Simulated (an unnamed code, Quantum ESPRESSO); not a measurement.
# BN in line between two Mg chains: ballistic transmission, part 3 of 4

How well does the junction conduct in the ballistic limit? It is: BN in line between two Mg chains.

Quantum ESPRESSO 7.5; plane-wave DFT, PBE, GBRV ultrasoft pseudopotentials; cross-check by the unnamed code with PAW datasets.

So far. Step 2 (Ground state): The run needed 23 iterations to bring the estimated error under 1e-07 Ry; the largest force on any atom, held or free, is 1.00 eV/Å. Step 3 (Transmission with pwcond.x): At no point does T exceed the number of channels.

## Step 4: The open system, with ewind = 2.0 and epsproj = 0.001

Level of this step: transmission by pwcond, lead and junction from one cell; plane-wave DFT, PBE, GBRV ultrasoft pseudopotentials (Quantum ESPRESSO).

How much does a setting matter? One run is repeated with a change.

File cond.w.in:

```
&inputcond
  outdir = './out'
  prefixt = 'scf'
  tran_file = 'cond.w.dat'
  bdl = 0.8000000000
  bds = 4.3324800000
  ikind = 1
  ewind = 2.0
  epsproj = 0.001
  nz1 = 7
  energy0 = 2.0
  denergy = -0.1
/
1
  0.00000000 0.00000000 1.00000000
41
```

Run with:

```sh
> OMP_NUM_THREADS=1 mpirun -n 2 pwcond.x -in cond.w.in > cond.w.out
```

What it wrote:

```text
[banner, memory and clock lines left out]
Program PWCOND v.7.5 starts
[citation notice left out]

[...]
./out/scf.save/

[...]
negative rho (up, down):  5.254E-06 0.000E+00
     Reading collected, re-writing distributed wavefunctions

===== INPUT FILE containing all the regions =====

     GEOMETRY:

     lattice parameter (alat)  =      14.1729  a.u.
     the volume                =   12334.3696 (a.u.)^3
     the cross section         =     200.8724 (a.u.)^2
     l of the unit cell        =       4.3325 (alat)
     number of atoms/cell      =           12
     number of atomic types    =            3

     crystal axes: (cart. coord. in units of alat)
               a(1) = (  1.0000  0.0000  0.0000 )
               a(2) = (  0.0000  1.0000  0.0000 )
               a(3) = (  0.0000  0.0000  4.3325 )

   Cartesian axes

     site n.     atom                  positions (alat units)
          1        Mg     tau(  1)=(  0.5000  0.5000  4.3325  )
          2        Mg     tau(  2)=(  0.5000  0.5000  0.4000  )
          3        Mg     tau(  3)=(  0.5000  0.5000  0.8000  )
          4        Mg     tau(  4)=(  0.5000  0.5000  1.2000  )
          5        Mg     tau(  5)=(  0.5000  0.5000  1.6000  )
          6        B      tau(  6)=(  0.5000  0.5000  1.8946  )
          7        N      tau(  7)=(  0.5000  0.5000  2.0652  )
          8        Mg     tau(  8)=(  0.5000  0.5000  2.3325  )
          9        Mg     tau(  9)=(  0.5000  0.5000  2.7325  )
         10        Mg     tau( 10)=(  0.5000  0.5000  3.1325  )
         11        Mg     tau( 11)=(  0.5000  0.5000  3.5325  )
         12        Mg     tau( 12)=(  0.5000  0.5000  3.9325  )

     nr1s                      =           54
     nr2s                      =           54
     nr3s                      =          240
     nr1sx                     =           54
     nr2sx                     =           54
     nr3sx                     =          240
     nr1                       =           60
     nr2                       =           60
     nr3                       =          256
     nr1x                      =           60
     nr2x                      =           60
     nr3x                      =          256

 _______________________________
  Radii of nonlocal spheres:

     type       ibeta     ang. mom.          radius (alat units)
       Mg         1         0                    0.1069
       Mg         2         0                    0.1069
       Mg         3         0                    0.1069
       Mg         4         1                    0.1069
       Mg         5         1                    0.1069
       Mg         6         2                    0.1069
       Mg         7         2                    0.1069
       B          1         0                    0.0882
       B          2         0                    0.0882
       B          3         1                    0.0882
       B          4         1                    0.0882
       N          1         0                    0.0853
       N          2         0                    0.0853
       N          3         1                    0.0853
       N          4         1                    0.0853
----- General information -----

--- T calc. with identical leads (ikind=1) ---

     nrx                       =           54
     nry                       =           54
     nz1                       =            7

     energy0               =         2.0E+00
     denergy               =        -1.0E-01
     nenergy               =         41
     ecut2d                =         3.4E+01
     ewind                 =         2.0E+00
     epsproj               =         1.0E-03

     number of k_|| points=    1
                       cryst. coord.
        k(    1) = (   0.0000000   0.0000000), wk =   1.0000000
----- Information about left/right lead -----

     nocros                   =           19
     noins                    =           19
     norb                     =           57
     norbf                    =          187
     nrz                      =           44

      iorb      type   ibeta   ang. mom.   m       position (alat)
        1        1       1        0        1   taunew(   1)=(  0.5000  0.5000  0.0000)
        2        1       2        0        1   taunew(   2)=(  0.5000  0.5000  0.0000)
[...]
57        1       7        2        5   taunew(  57)=(  0.5000  0.5000  0.8000)
    k slab    z(k)  z(k+1)     crossing(iorb=1,norb)
    1   0.0000 0.0182 0.0182   111111111111111111100000000000000000000000000000000000000
    2   0.0182 0.0364 0.0182   111111111111111111100000000000000000000000000000000000000
[...]
44   0.7818 0.8000 0.0182   000000000000000000000000000000000000001111111111111111111
----- Information about scattering region -----

     noins                    =          149
     norb                     =          187
     norbf                    =          187
     nrz                      =          196

      iorb      type   ibeta   ang. mom.   m       position (alat)
        1        1       1        0        1   taunew(   1)=(  0.5000  0.5000  0.0000)
        2        1       2        0        1   taunew(   2)=(  0.5000  0.5000  0.0000)
[...]
187        1       7        2        5   taunew( 187)=(  0.5000  0.5000  3.5325)
 ngper, shell number =          545          70
 ngper, n2d =          545          56
---  E-Ef =    2.0000000  k =    0.0000000   0.0000000
---  ie =          1  ik =          1
 Nchannels of the left tip =            4
 Right moving states:
   k1(2pi/a)   k2(2pi/a)   E-Ef (eV)
   0.2011183  -0.0000361   2.0000000
   0.3094172  -0.0000148   2.0000000
  -0.3356234  -0.0000000   2.0000000
  -0.3356234  -0.0000000   2.0000000
 Left moving states:
   k1(2pi/a)   k2(2pi/a)   E-Ef (eV)
  -0.2011183  -0.0000361   2.0000000
  -0.3094172  -0.0000148   2.0000000
   0.3356234  -0.0000000   2.0000000
   0.3356234  -0.0000000   2.0000000

 to transmit
 Band j to band i transmissions and reflections:
    j         i     |T_ij|^2    |R_ij|^2

    1 -->     1     0.03052     0.91739
    1 -->     2     0.00133     0.05076
    1 -->     3     0.00000     0.00000
    1 -->     4     0.00000     0.00000
   Total T_j, R_j =    0.03185  0.96815

    2 -->     1     0.02099     0.05076
    2 -->     2     0.00715     0.92110
    2 -->     3     0.00000     0.00000
    2 -->     4     0.00000     0.00000
   Total T_j, R_j =    0.02814  0.97186

    3 -->     1     0.00000     0.00000
    3 -->     2     0.00000     0.00000
    3 -->     3     0.20848     0.73565
    3 -->     4     0.00000     0.05588
   Total T_j, R_j =    0.20848  0.79152

    4 -->     1     0.00000     0.00000
    4 -->     2     0.00000     0.00000
    4 -->     3     0.00000     0.05588
    4 -->     4     0.20848     0.73565
   Total T_j, R_j =    0.20848  0.79152

E-Ef(ev), T(x2 spins) =    2.0000000   0.9538946
---  E-Ef =    1.9000000  k =    0.0000000   0.0000000
---  ie =          2  ik =          1
 Nchannels of the left tip =            4
 Right moving states:
   k1(2pi/a)   k2(2pi/a)   E-Ef (eV)
   0.1895373  -0.0000364   1.9000000
   0.2667520  -0.0000149   1.9000000
  -0.3548545  -0.0000000   1.9000000
  -0.3548545  -0.0000000   1.9000000
 Left moving states:
   k1(2pi/a)   k2(2pi/a)   E-Ef (eV)
  -0.1895373  -0.0000364   1.9000000
  -0.2667520  -0.0000149   1.9000000
   0.3548546  -0.0000000   1.9000000
   0.3548546  -0.0000000   1.9000000

 to transmit
 Band j to band i transmissions and reflections:
    j         i     |T_ij|^2    |R_ij|^2

    1 -->     1     0.03569     0.93222
    1 -->     2     0.00092     0.03116
    1 -->     3     0.00000     0.00000
    1 -->     4     0.00000     0.00000
   Total T_j, R_j =    0.03661  0.96339

    2 -->     1     0.01080     0.03116
    2 -->     2     0.00281     0.95523
    2 -->     3     0.00000     0.00000
    2 -->     4     0.00000     0.00000
   Total T_j, R_j =    0.01361  0.98639

    3 -->     1     0.00000     0.00000
    3 -->     2     0.00000     0.00000
    3 -->     3     0.18116     0.81196
    3 -->     4     0.00000     0.00688
   Total T_j, R_j =    0.18116  0.81884

    4 -->     1     0.00000     0.00000
    4 -->     2     0.00000     0.00000
    4 -->     3     0.00000     0.00688
    4 -->     4     0.18116     0.81196
   Total T_j, R_j =    0.18116  0.81884

E-Ef(ev), T(x2 spins) =    1.9000000   0.8250888
---  E-Ef =    1.8000000  k =    0.0000000   0.0000000
---  ie =          3  ik =          1
 Nchannels of the left tip =            4
 Right moving states:
   k1(2pi/a)   k2(2pi/a)   E-Ef (eV)
   0.1778965  -0.0000366   1.8000000
   0.2160319  -0.0000151   1.8000000
  -0.3746676  -0.0000000   1.8000000
  -0.3746676  -0.0000000   1.8000000
 Left moving states:
   k1(2pi/a)   k2(2pi/a)   E-Ef (eV)
  -0.1778966  -0.0000366   1.8000000
  -0.2160319  -0.0000151   1.8000000
   0.3746677  -0.0000000   1.8000000
   0.3746677  -0.0000000   1.8000000

 to transmit
 Band j to band i transmissions and reflections:
    j         i     |T_ij|^2    |R_ij|^2

    1 -->     1     0.04037     0.94254
    1 -->     2     0.00060     0.01649
    1 -->     3     0.00000     0.00000
    1 -->     4     0.00000     0.00000
   Total T_j, R_j =    0.04097  0.95903

    2 -->     1     0.00521     0.01649
    2 -->     2     0.00082     0.97748
    2 -->     3     0.00000     0.00000
    2 -->     4     0.00000     0.00000
   Total T_j, R_j =    0.00603  0.99397

    3 -->     1     0.00000     0.00000
    3 -->     2     0.00000     0.00000
    3 -->     3     0.15461     0.47853
    3 -->     4     0.00000     0.36686
   Total T_j, R_j =    0.15461  0.84539

    4 -->     1     0.00000     0.00000
    4 -->     2     0.00000     0.00000
    4 -->     3     0.00000     0.36686
    4 -->     4     0.15461     0.47853
   Total T_j, R_j =    0.15461  0.84539

E-Ef(ev), T(x2 spins) =    1.8000000   0.7124447
[... further energies and points left out ...]
---  E-Ef =   -1.8000000  k =    0.0000000   0.0000000
---  ie =         39  ik =          1
 Nchannels of the left tip =            1
 Right moving states:
   k1(2pi/a)   k2(2pi/a)   E-Ef (eV)
  -0.2943136  -0.0000494  -1.8000000
 Left moving states:
   k1(2pi/a)   k2(2pi/a)   E-Ef (eV)
   0.2943136  -0.0000494  -1.8000000

 to transmit
 Band j to band i transmissions and reflections:
    j         i     |T_ij|^2    |R_ij|^2

    1 -->     1     0.08207     0.91793
   Total T_j, R_j =    0.08207  0.91793

E-Ef(ev), T(x2 spins) =   -1.8000000   0.1641432
---  E-Ef =   -1.9000000  k =    0.0000000   0.0000000
---  ie =         40  ik =          1
 Nchannels of the left tip =            1
 Right moving states:
   k1(2pi/a)   k2(2pi/a)   E-Ef (eV)
  -0.3121521  -0.0000497  -1.9000000
 Left moving states:
   k1(2pi/a)   k2(2pi/a)   E-Ef (eV)
   0.3121520  -0.0000497  -1.9000000

 to transmit
 Band j to band i transmissions and reflections:
    j         i     |T_ij|^2    |R_ij|^2

    1 -->     1     0.08660     0.91340
   Total T_j, R_j =    0.08660  0.91340

E-Ef(ev), T(x2 spins) =   -1.9000000   0.1731917
---  E-Ef =   -2.0000000  k =    0.0000000   0.0000000
---  ie =         41  ik =          1
 Nchannels of the left tip =            1
 Right moving states:
   k1(2pi/a)   k2(2pi/a)   E-Ef (eV)
  -0.3304118  -0.0000501  -2.0000000
 Left moving states:
   k1(2pi/a)   k2(2pi/a)   E-Ef (eV)
   0.3304118  -0.0000501  -2.0000000

 to transmit
 Band j to band i transmissions and reflections:
    j         i     |T_ij|^2    |R_ij|^2

    1 -->     1     0.09135     0.90865
   Total T_j, R_j =    0.09135  0.90865

E-Ef(ev), T(x2 spins) =   -2.0000000   0.1827006
   T_tot     2.00000      0.95389E+00
   T_tot     1.90000      0.82509E+00
   T_tot     1.80000      0.71244E+00
   T_tot     1.70000      0.61312E+00
   T_tot     1.60000      0.52749E+00
   T_tot     1.50000      0.45970E+00
   T_tot     1.40000      0.40970E+00
   T_tot     1.30000      0.40374E+00
   T_tot     1.20000      0.22232E+00
   T_tot     1.10000      0.23318E+00
   T_tot     1.00000      0.20044E+00
   T_tot     0.90000      0.16298E+00
   T_tot     0.80000      0.12738E+00
   T_tot     0.70000      0.85171E-01
   T_tot     0.60000      0.14360E-01
   T_tot     0.50000      0.68300E-02
   T_tot     0.40000      0.23266E-02
   T_tot     0.30000      0.58518E-03
   T_tot     0.20000      0.00000E+00
   T_tot     0.10000      0.00000E+00
   T_tot    -0.00000      0.00000E+00
   T_tot    -0.10000      0.00000E+00
   T_tot    -0.20000      0.27511E-01
   T_tot    -0.30000      0.52217E-01
   T_tot    -0.40000      0.69681E-01
   T_tot    -0.50000      0.83249E-01
   T_tot    -0.60000      0.94346E-01
   T_tot    -0.70000      0.10361E+00
   T_tot    -0.80000      0.11133E+00
   T_tot    -0.90000      0.11768E+00
   T_tot    -1.00000      0.12284E+00
   T_tot    -1.10000      0.12709E+00
   T_tot    -1.20000      0.13079E+00
   T_tot    -1.30000      0.13440E+00
   T_tot    -1.40000      0.13836E+00
   T_tot    -1.50000      0.14310E+00
   T_tot    -1.60000      0.14891E+00
   T_tot    -1.70000      0.15596E+00
   T_tot    -1.80000      0.16414E+00
   T_tot    -1.90000      0.17319E+00
   T_tot    -2.00000      0.18270E+00

[...]
```

The changed values were drawn from a wide range, not chosen for quality; the comparison shows what they did here together.

Beside the run it was changed from:

```
                                  quantity  this run  unchanged run  difference
 transmission at the Fermi level, one spin         0              0           0
lead channels at the Fermi level, one spin         0              0           0
```

Over all energies T moves by up to 0.0037, at 2 eV.

[end of part 3 of 4]

[Logs are printed without paths, hosts, clocks, repeated set-up lines and the standing remarks that a program may print on its own settings, such as how far it seeks lower states.]

[Hosts, paths, dates, database ids (printed as entryN), source tags and the programs' standing remarks are cut or masked in the printed files.]

[Maps of the electrostatic potential energy from the unnamed code leave out the sawtooth potential of an applied field or a dipole correction, so their vacuum need not be flat; planar profiles and work functions include it.]
